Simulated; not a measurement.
**1T-BiTeBr bilayer (AA) in a perpendicular field**

What dipole does a perpendicular field induce in the 1T-BiTeBr bilayer (AA), and does the gap follow? A positive field points along +c.

Program: an electronic-structure code. Level of theory: plane-wave DFT, r2SCAN-D4, built-in PAW, in the first sound run; inputs show where later runs differ. Results are calculated unless marked as measured.

## (1) The starting structure

The cell holds 6 atoms: 2 Br, 2 Bi and 2 Te. Its edges and angles: a = 4.296 Å, b = 4.296 Å, c = 49.972 Å, α = 90.0°, β = 90.0°, γ = 120.0°. Regions: layer 1: 1T-BiTeBr, 3 atoms (1 Br, 1 Bi and 1 Te); layer 2: 1T-BiTeBr, 3 atoms (1 Br, 1 Bi and 1 Te). Vacuum lies along c.

## (2) Relaxing the slab

The starting cell is a guess, so the in-plane lattice and the atoms are relaxed first, with the slab cut off from its images along the normal.

Input file input.yaml:

```yaml
crystal:
  lattice:
    - [4.2965, 0.0, 0.0]
    - [-2.14825, 3.7208781474, 0.0]
    - [0.0, 0.0, 49.9716461998]
  atoms:
    - { symbol: Br, position: [0.6666666667, 0.3333333333, 0.4052297961] }
    - { symbol: Bi, position: [0.0, 0.0, 0.4345289257] }
    - { symbol: Te, position: [0.3333333333, 0.6666666667, 0.4674815596] }
    - { symbol: Br, position: [0.6666666667, 0.3333333333, 0.5325184404] }
    - { symbol: Bi, position: [0.0, 0.0, 0.5618175701] }
    - { symbol: Te, position: [0.3333333333, 0.6666666667, 0.5947702039] }
  periodic: [true, true, false]
kpoints:
  mp_grid: { grid: [12, 12, 1] }
hamiltonian:
  xc: r2scan
  dispersion: d4
scf:
  occupations: { method: fermi_dirac, width: 0.05 }
  convergence: { dr2_threshold: 1.0e-09 }
relax:
  f_tol: 0.004
  max_steps: 90
  cell: {}
output:
  write_potential: true
  write_density: true
  volumetric_format: npy
```

On the command line:

```sh
dft run input.yaml --threads 4 --pin off --max-ram 12288MiB --backend cpu --events-out ev --progress --plain --runs-dir out
```

Numbers of over 12 decimals in the logs are rounded to 6 here.

The log of the run:

```text
Warning: relax.cell: scf.convergence.dr2_threshold = 1e-9 eV is looser than the 1.58250798764e-10 eV advised for a relaxation that steers and ends on the stress (1e-10 eV for each atom of the cell: 6, times the square of relax.cell.stress_2d_tol = 0.05 N/m over 19.5 Å (the atoms' height at the walk's start and 5 Å past either face), 2.568e-2 GPa, over a crystal's default 0.05). What an SCF threshold leaves in a stress goes as its square root, and in the free energy as the threshold itself, and one threshold admits the most on a small cell: [figures from the program's tests cut] Set scf.convergence.dr2_threshold to 1.58250798764e-10 eV or tighter. [rest of the remark cut]
Engine: dft, x86_64-unknown-linux-gnu
Pseudopotentials: kind: paw
Pseudopotential: Br, paw, valence charge 7, recommended cutoff 500 eV (meta_gga), Br.paw
Pseudopotential: Bi, paw, valence charge 15, recommended cutoff 500 eV (meta_gga), Bi.paw
Pseudopotential: Te, paw, valence charge 16, recommended cutoff 500 eV (meta_gga), Te.paw
Functional definition: r2SCAN
  parameter k0 = 0.174
  parameter k1 = 0.065
  parameter a1 = 4.9479
  exchange = r2scan_x(k0 = k0, k1 = k1, a1 = a1)
  correlation = r2scan_c
Crystal: 6 atoms, lattice volume = 798.884 Å³
Basis set: ecut = 500 eV, 20313 PW (Γ), exchange–correlation on 128×128×1500 points (64 copies of the dense FFT grid, shifted against one another)
Bands: 46, of which v1, the nominal top of the filled ones, is band 38 counted from 1 (37 counted from 0)
Symmetry: 6 space group operations
Space group: P3m1 (ITA 156), of the structure as read, at distance tolerance 9.3e-5 Å
k-points: 19 of 144 (time reversal used)
Non-local potential: Br, projectors of the file, l = 0: 2, l = 1: 2, l = 2: 2
Non-local potential: Bi, projectors of the file, l = 0: 2, l = 1: 2, l = 2: 2, l = 3: 2
Non-local potential: Te, projectors of the file, l = 0: 2, l = 1: 2, l = 2: 2, l = 3: 2
PAW form: soft (Blöchl's): semilocal exchange-correlation on the pseudo side does not see the compensation charge
PAW frozen core: Br, regenerated for the run's functional (the file was generated under x = pbe(κ = 0.804, μ = 0.219515), c = pbe(β = 0.066725))
PAW frozen core: Bi, regenerated for the run's functional (the file was generated under x = pbe(κ = 0.804, μ = 0.219515), c = pbe(β = 0.066725))
PAW frozen core: Te, regenerated for the run's functional (the file was generated under x = pbe(κ = 0.804, μ = 0.219515), c = pbe(β = 0.066725))
PAW one-centre angular grid: Br, 302 points (default); XC on 160 Gauss nodes
PAW one-centre angular grid: Bi, 590 points (default); XC on 160 Gauss nodes
PAW one-centre angular grid: Te, 590 points (default); XC on 160 Gauss nodes
Initial density: superposition of atomic densities (neutral atoms: chi_scale 0, normalization atom), corrected by the library's trained network
Initial wavefunctions: pseudopotential atomic-orbital guess
Functional: x = r2scan, c = r2scan; τ floored in thin density (d = 2e-4 eV/Å³)
SCF iter   1: F=—  HF=-44400.680022 eV  |F-HF|=—  |Δ(HF+E_count)|=         —  Δρ=1.72e-3  dr2=1.27e-1  dr2_τ=1.38e-2  ethr=1.77e-3  ⟨swp⟩=21.5  Hψ=6315  notcnv=0  defer=1
preconditioner: auto → Resta (q_TF=auto, 1.843 Å⁻¹)  ε∞=1.7  [insulator: Δε(μ)=1.327 eV  Ē_g=8.623 eV  σ=0.050 eV  W_gap=1.00  n_scr=94 (ndim 8)  ℏωp=7.4 eV  f_vac=0.736  D(μ)=0.00/eV (n_scr^D=0)  ε∞_Penn≈1.7  vacuum switching on, ρ_ref=5.4e-3 e/Å³]
SCF iter   2: F=—  HF=-44400.736031 eV  |F-HF|=—  |Δ(HF+E_count)|=   5.60e-2  Δρ=1.81e-3  dr2=2.53e-1  dr2_τ=1.21e-3  ethr=1.67e-4  ⟨swp⟩=4.9  Hψ=2426  notcnv=0  defer=39
SCF iter   3: F=—  HF=-44400.714075 eV  |F-HF|=—  |Δ(HF+E_count)|=   2.20e-2  Δρ=7.80e-4  dr2=3.03e-2  dr2_τ=2.41e-4  ethr=1.67e-4  ⟨swp⟩=4.2  Hψ=1383  notcnv=0  defer=39
SCF iter   4: F=—  HF=-44400.712562 eV  |F-HF|=—  |Δ(HF+E_count)|=   1.51e-3  Δρ=2.96e-4  dr2=1.15e-3  dr2_τ=2.54e-5  ethr=3.98e-5  ⟨swp⟩=2.0  Hψ=1310  notcnv=0  defer=39
SCF iter   5: F=—  HF=-44400.712897 eV  |F-HF|=—  |Δ(HF+E_count)|=   3.36e-4  Δρ=9.98e-5  dr2=4.06e-4  dr2_τ=3.55e-6  ethr=1.52e-6  ⟨swp⟩=3.3  Hψ=1546  notcnv=0  defer=39
SCF iter   6: F=—  HF=-44400.712925 eV  |F-HF|=—  |Δ(HF+E_count)|=   2.72e-5  Δρ=6.21e-5  dr2=2.65e-4  dr2_τ=1.74e-6  ethr=5.34e-7  ⟨swp⟩=2.8  Hψ=1375  notcnv=0  defer=39
SCF iter   7: F=—  HF=-44400.712917 eV  |F-HF|=—  |Δ(HF+E_count)|=   7.53e-6  Δρ=3.09e-5  dr2=5.66e-5  dr2_τ=1.30e-7  ethr=3.49e-7  ⟨swp⟩=1.4  Hψ=875  notcnv=0  defer=39
SCF iter   8: F=—  HF=-44400.712913 eV  |F-HF|=—  |Δ(HF+E_count)|=   4.04e-6  Δρ=7.57e-6  dr2=1.02e-6  dr2_τ=1.47e-8  ethr=7.45e-8  ⟨swp⟩=2.2  Hψ=1046  notcnv=0  defer=39
SCF iter   9: F=—  HF=-44400.712923 eV  |F-HF|=—  |Δ(HF+E_count)|=   9.93e-6  Δρ=2.98e-6  dr2=1.12e-7  dr2_τ=3.43e-9  ethr=1.34e-9  ⟨swp⟩=3.0  Hψ=1603  notcnv=0  defer=39
SCF iter  10: F=—  HF=-44400.712923 eV  |F-HF|=—  |Δ(HF+E_count)|=   2.17e-7  Δρ=8.12e-7  dr2=7.57e-9  dr2_τ=4.04e-10  ethr=1.47e-10  ⟨swp⟩=3.0  Hψ=1560  notcnv=0  defer=39
SCF iter  11: F=-44400.712923 eV  HF=-44400.712923 eV  |F-HF|=1.46e-9  |Δ(HF+E_count)|=   2.26e-8  Δρ=2.68e-7  dr2=8.44e-10  dr2_τ=2.99e-11  ethr=1.32e-12  ⟨swp⟩=9.8  Hψ=7367  notcnv=0
SCF 1 converged in 11 iterations: F = -44400.712923 eV  dr2 = 8.44e-10
  greatest PAW one-centre occupation: 0.997 electrons in one spin orbital (limit 2), on the Te atom at site 2 (counted from 0), in its partial waves of l = 2
relax step   1: F+E_penalty+E_count = -44400.71292310 eV  Δ(F+E_penalty+E_count) = +0.000e0 eV  max|allowed force component| = 1.661e0 eV/Å  Δτ_max = 0.0000 Å  P = +6.876 N/m  Ω = 798.884 Å³  fix = [c, alpha, beta]  reactions: c +0.000 N/m  (11 SCF iters, accepted)
Crystal: 6 atoms, lattice volume = 811.468 Å³
Basis set: ecut = 500 eV, 20517 PW (Γ), exchange–correlation on 128×128×1500 points (64 copies of the dense FFT grid, shifted against one another)
Initial density: handed on by an earlier stage of this run
Initial wavefunctions: those handed on with the density
iter 1 solved again at ethr=8.26e-4 eV; its pass at ethr=3.10e-3 eV (dr2=6.28e-1 eV) is discarded
SCF iter   1: F=—  HF=-44401.048725 eV  |F-HF|=—  |Δ(HF+E_count)|=         —  Δρ=3.02e-3  dr2=6.33e-1  dr2_τ=1.07e0  ethr=8.26e-4  ⟨swp⟩=2.0  Hψ=5370  notcnv=0
preconditioner: auto → Resta (q_TF=auto, 1.839 Å⁻¹)  ε∞=1.8  [insulator: Δε(μ)=1.469 eV  Ē_g=8.199 eV  σ=0.050 eV  W_gap=1.00  n_scr=106 (ndim 8)  ℏωp=7.4 eV  f_vac=0.731  D(μ)=0.00/eV (n_scr^D=0)  ε∞_Penn≈1.8  vacuum switching on, ρ_ref=4.9e-3 e/Å³]
[...]
relax step   6: F+E_penalty+E_count = -44401.35818145 eV  Δ(F+E_penalty+E_count) = -6.201e-5 eV  max|allowed force component| = 2.570e-3 eV/Å  Δτ_max = 0.0066 Å  P = -0.012 N/m  Ω = 800.157 Å³  energy of the carried Pulay correction = -4.241e-5 eV  fix = [c, alpha, beta]  reactions: c -0.000 N/m  (10 SCF iters, accepted)
Initial wavefunctions: pseudopotential atomic-orbital guess (no wavefunctions were taken with the density)
iter 1 solved again at ethr=1.59e-6 eV; its pass at ethr=3.10e-3 eV (dr2=1.21e-3 eV) is discarded
SCF iter   1: F=—  HF=-44401.357106 eV  |F-HF|=—  |Δ(HF+E_count)|=         —  Δρ=3.55e-5  dr2=2.42e-7  dr2_τ=8.00e-9  ethr=1.59e-6  ⟨swp⟩=5.4  Hψ=9207  notcnv=0
eigensolver tolerance schedule: the retry pair's looser diagonalisation over-reported the residual by 4984.63 of it (diagonalisation noise at an unbounded share of the residual, at the tolerance the schedule requests for it); recorded, not acted on — ethr = c·dr2/N_el stays at c = 1.0e-1
preconditioner: auto → Resta (q_TF=auto, 1.843 Å⁻¹)  ε∞=1.8  [insulator: Δε(μ)=1.177 eV  Ē_g=8.078 eV  σ=0.050 eV  W_gap=1.00  n_scr=94 (ndim 8)  ℏωp=7.4 eV  f_vac=0.721  D(μ)=0.00/eV (n_scr^D=0)  ε∞_Penn≈1.8  vacuum switching on, ρ_ref=4.7e-3 e/Å³]
SCF iter   2: F=—  HF=-44401.357749 eV  |F-HF|=—  |Δ(HF+E_count)|=   6.43e-4  Δρ=1.78e-5  dr2=1.11e-7  dr2_τ=1.50e-5  ethr=3.18e-10  ⟨swp⟩=5.8  Hψ=3338  notcnv=0
SCF iter   3: F=—  HF=-44401.358038 eV  |F-HF|=—  |Δ(HF+E_count)|=   2.88e-4  Δρ=8.38e-6  dr2=1.76e-7  dr2_τ=6.87e-7  ethr=1.46e-10  ⟨swp⟩=4.1  Hψ=2180  notcnv=0
SCF iter   4: F=—  HF=-44401.358165 eV  |F-HF|=—  |Δ(HF+E_count)|=   1.27e-4  Δρ=3.63e-6  dr2=7.61e-8  dr2_τ=1.95e-8  ethr=1.46e-10  ⟨swp⟩=4.0  Hψ=2162  notcnv=0
SCF iter   5: F=—  HF=-44401.358200 eV  |F-HF|=—  |Δ(HF+E_count)|=   3.58e-5  Δρ=1.78e-6  dr2=1.04e-8  dr2_τ=3.04e-9  ethr=1.00e-10  ⟨swp⟩=3.3  Hψ=1903  notcnv=0
SCF iter   6: F=—  HF=-44401.358220 eV  |F-HF|=—  |Δ(HF+E_count)|=   1.92e-5  Δρ=5.48e-7  dr2=1.00e-8  dr2_τ=2.23e-10  ethr=1.37e-11  ⟨swp⟩=4.1  Hψ=2194  notcnv=0
SCF iter   7: F=—  HF=-44401.358221 eV  |F-HF|=—  |Δ(HF+E_count)|=   1.86e-6  Δρ=2.25e-7  dr2=1.19e-9  dr2_τ=4.46e-11  ethr=1.32e-11  ⟨swp⟩=2.8  Hψ=1355  notcnv=0
iter 8 met the thresholds in force, and the SCF goes on: an eigenvalue changes by 2.81 meV, over its tolerance of 1.04 meV (output.eigenvalues, Limitations)
SCF iter   8: F=-44401.358222 eV  HF=-44401.358222 eV  |F-HF|=3.34e-8  |Δ(HF+E_count)|=   1.99e-7  Δρ=8.28e-8  dr2=9.36e-11  dr2_τ=4.24e-12  ethr=1.32e-12  ⟨swp⟩=18.6  Hψ=6741  notcnv=0
iter 9 met the thresholds in force, and the SCF goes on: an eigenvalue changes by 4.34 meV, over its tolerance of 1.01 meV (output.eigenvalues, Limitations)
SCF iter   9: F=-44401.358222 eV  HF=-44401.358222 eV  |F-HF|=2.04e-9  |Δ(HF+E_count)|=   3.14e-8  Δρ=2.07e-8  dr2=5.11e-12  dr2_τ=2.47e-13  ethr=1.00e-12  ⟨swp⟩=9.1  Hψ=4991  notcnv=0
Mixer restart at iter 9: flushing history
SCF iter  10: F=-44401.358222 eV  HF=-44401.358222 eV  |F-HF|=1.02e-10  |Δ(HF+E_count)|=   2.35e-9  Δρ=2.51e-8  dr2=6.85e-11  dr2_τ=2.76e-13  ethr=1.00e-12  ⟨swp⟩=9.2  Hψ=5167  notcnv=0
SCF 7 converged in 10 iterations: F = -44401.358222 eV  dr2 = 6.85e-11
relax step   7: F+E_penalty+E_count = -44401.35822168 eV  Δ(F+E_penalty+E_count) = -4.023e-5 eV  max|allowed force component| = 2.570e-3 eV/Å  Δτ_max = 0.0000 Å  P = -0.012 N/m  Ω = 800.157 Å³  fix = [c, alpha, beta]  reactions: c -0.000 N/m  stress off target by 1.22e-2 N/m on what of the cell is left free  SCF on the basis re-selected at this cell (its energy is not comparable with the rows above)  (10 SCF iters)
basis re-selected at this cell: Δ(F+E_penalty+E_count) = -4.023e-5 eV, ΔP = +0.000 N/m vs the last step (what re-selecting the basis moved, of the pressure what is left beyond the Pulay correction that the steps carried, after the strain that the cell walked since its last selection, with what the two solves' SCF thresholds leave and, on support functions, any second-order correction that the steps lacked; it is no m [...]
WARN: The output density's exchange-correlation potential varies sharply where the density is thin. Do not read a vacuum level from v_tot or v_xc, or from such a field of the output density. On a cell that repeats whose density bears no net charge and no dipole along the vacuum's axis use v_es (v_loc + v_h of the components); under efield.dipole_correction with no amplitude use v_es + v_field, which holds any externa [...]
SCF converged after 10 iterations
an eigenvalue changed by more than its tolerance at an iteration that met the thresholds in force, so the SCF went on 2 times, its first undamped step at iteration 9: the last check found none over its tolerance
Free energy (F): -44401.358222 eV
Harris-Foulkes:  -44401.358222 eV  (|F-HF|=1.02e-10)
Internal energy: -44401.358221 eV  (E = F + TS)
E sigma→0 (E₀):  -44401.358221 eV
Entropy (-TS):   -0.000001 eV (-0.000 meV/atom)
Fermi energy:    -5.312591 eV
--- Per-component energies (eV) ---
  E_band       = -1858.987913
  E_kinetic    = 1226.225693
  E_local      = -277636.536673  (includes V_loc(G=0)·N_el)
  E_nonlocal   = 645.457745
  E_hartree    = 138009.245091
  E_xc         = -1013.279452
  E_vxc        = -764.841230  (∫ρ·V_xc dr)
  E_paw        = -35289.590227  (= ΣΔE_a)
  E_vpaw       = -1394.829138  (= ΣTr[D̂ρ^β])
  E_aug_tail   = -0.000630  (compensation charges beyond the density's cutoff)
  E_vtau       = 47.048494  (kinetic-family band-sum trace: ∫τ·v_τ [+ j·A + Jᵃ·Aᵃ] dr)
  E_ewald      = 129655.744443
  E_disp       = -0.628629  (pairwise vdW)
  E_core_change = 2.004418  (= ΣΔE_core)
  E_smearing   = -0.000001  (= −TS)
  E_closure    = 0.000000  (closes the sum)
  Σ components = -44401.358222   (vs F -44401.358222, Δ=0.00e0)
--- Forces (eV/Å), atoms counted from 1 ---
  atom   1  Br     0.00000000     0.00000000     0.00227355
  atom   2  Bi    -0.00000000    -0.00000000    -0.00054052
  atom   3  Te    -0.00000000    -0.00000000    -0.00244670
  atom   4  Br     0.00000000     0.00000000     0.00257038
  atom   5  Bi    -0.00000000    -0.00000000    -0.00002871
  atom   6  Te     0.00000000    -0.00000000    -0.00182722
  max |Σ_I F_I| component: 7.75e-7 eV/Å
--- 2D stress c σ (N/m, compression-positive) ---
       -0.012216       0.000000      -0.000000
        0.000000      -0.012216       0.000000
       -0.000000       0.000000      -0.000000
  P = ½ c Tr σ = -0.0122 N/m
--- Band table (eV; the first three rows and the last of 19) ---
  k-point 0: bands = [... 34 lower, -7.0924, -6.3030, -6.3030, -6.1844, -4.7900, -4.0124, -3.9824, -3.9824, ... 4 higher]
  k-point 1: bands = [... 34 lower, -6.9907, -6.6060, -6.3592, -6.0182, -4.4911, -3.9601, -3.8648, -3.6872, ... 4 higher]
  k-point 2: bands = [... 34 lower, -7.0514, -6.8016, -6.4896, -6.0097, -4.3155, -3.5902, -3.5144, -3.4024, ... 4 higher]
  k-point 18: bands = [... 34 lower, -7.3387, -7.2998, -6.9917, -6.4355, -3.5602, -2.6363, -2.5626, -2.4692, ... 4 higher]
  the weakly bound empty levels are not read free of the cell's end (no_gap_told)
--- Relaxed structure (6 steps of the walk, 6 accepted, 1 SCFs on fresh bases) ---
  F+E_penalty+E_count = -44401.35822168 eV   max|allowed force component| = 2.570e-3 eV/Å   (the final SCF, on the basis selected at the relaxed cell)
  cell:  # Å, volume = 800.1573 Å³
    - [4.299922, 0.0, 0]
    - [-2.149961, 3.723841, 0]
    - [0, 0, 49.9716461998]
  atoms:
    - { symbol: Br, position: [0.666667, 0.333333, 0.396047] }
    - { symbol: Bi, position: [0, 0, 0.432426] }
    - { symbol: Te, position: [0.333333, 0.666667, 0.467284] }
    - { symbol: Br, position: [0.666667, 0.333333, 0.531016] }
    - { symbol: Bi, position: [0, 0, 0.567371] }
    - { symbol: Te, position: [0.333333, 0.666667, 0.602202] }
```

Run time: 3.9 min. Hardware: 4 threads of Intel Xeon Platinum 8488C (Sapphire Rapids), shared host; peak memory 2.8 GiB.

Step by step:

```csv
step,energy less that of the first step (eV),largest force component (eV/Å),volume (Å³)
1,0.0000,1.6607,798.88
2,-0.6001,0.3281,811.47
3,-0.6417,0.0660,805.76
4,-0.6432,0.1398,801.32
5,-0.6452,0.0103,800.92
6,-0.6453,0.0026,800.16
7*,-0.6453,0.0026,800.16
```

Relaxation steps marked * repeat the geometry before them on a plane-wave basis chosen anew for their cell, so energy and pressure can jump there.

Forces are held to the 6 operations that the run works with; a distortion that breaks them can't arise in this run.

```csv
cell as run,before,after,change
a (Å),4.296,4.300,+0.1 %
b (Å),4.296,4.300,+0.1 %
```

The atoms that moved most (Å, along periodic axes as changes of fractional coordinates times the final cell, across vacuum about the mean position):

```csv
atom,dx,dy,dz,length
Br1,0.000,0.000,-0.459,0.459
Te6,0.000,0.000,0.371,0.371
Bi5,0.000,0.000,0.278,0.278
Bi2,0.000,0.000,-0.105,0.105
Br4,0.000,0.000,-0.075,0.075
Te3,0.000,0.000,-0.010,0.010
```

Final coordinates:

```xyz
6
Lattice="4.2999 0.0000 0.0000 -2.1500 3.7238 0.0000 0.0000 0.0000 49.9716" Properties=species:S:1:pos:R:3
Br    2.1500    1.2413   19.7911
Bi    0.0000    0.0000   21.6090
Te    0.0000    2.4826   23.3510
Br    2.1500    1.2413   26.5358
Bi    0.0000    0.0000   28.3525
Te    0.0000    2.4826   30.0930
```

The lattice constant a goes from 4.296 to 4.300 Å.

(Continued in part 2 of 4.)

[Logs are printed without paths, hosts, clocks, repeated set-up lines and the standing remarks that a program may print on its own settings, such as how far it seeks lower states.]

[Hosts, paths, dates, database ids (printed as entryN), source tags and the programs' standing remarks are cut or masked in the printed files.]

[Maps of the electrostatic potential energy from the program leave out the sawtooth potential of an applied field or a dipole correction, so their vacuum need not be flat; planar profiles and work functions include it.]
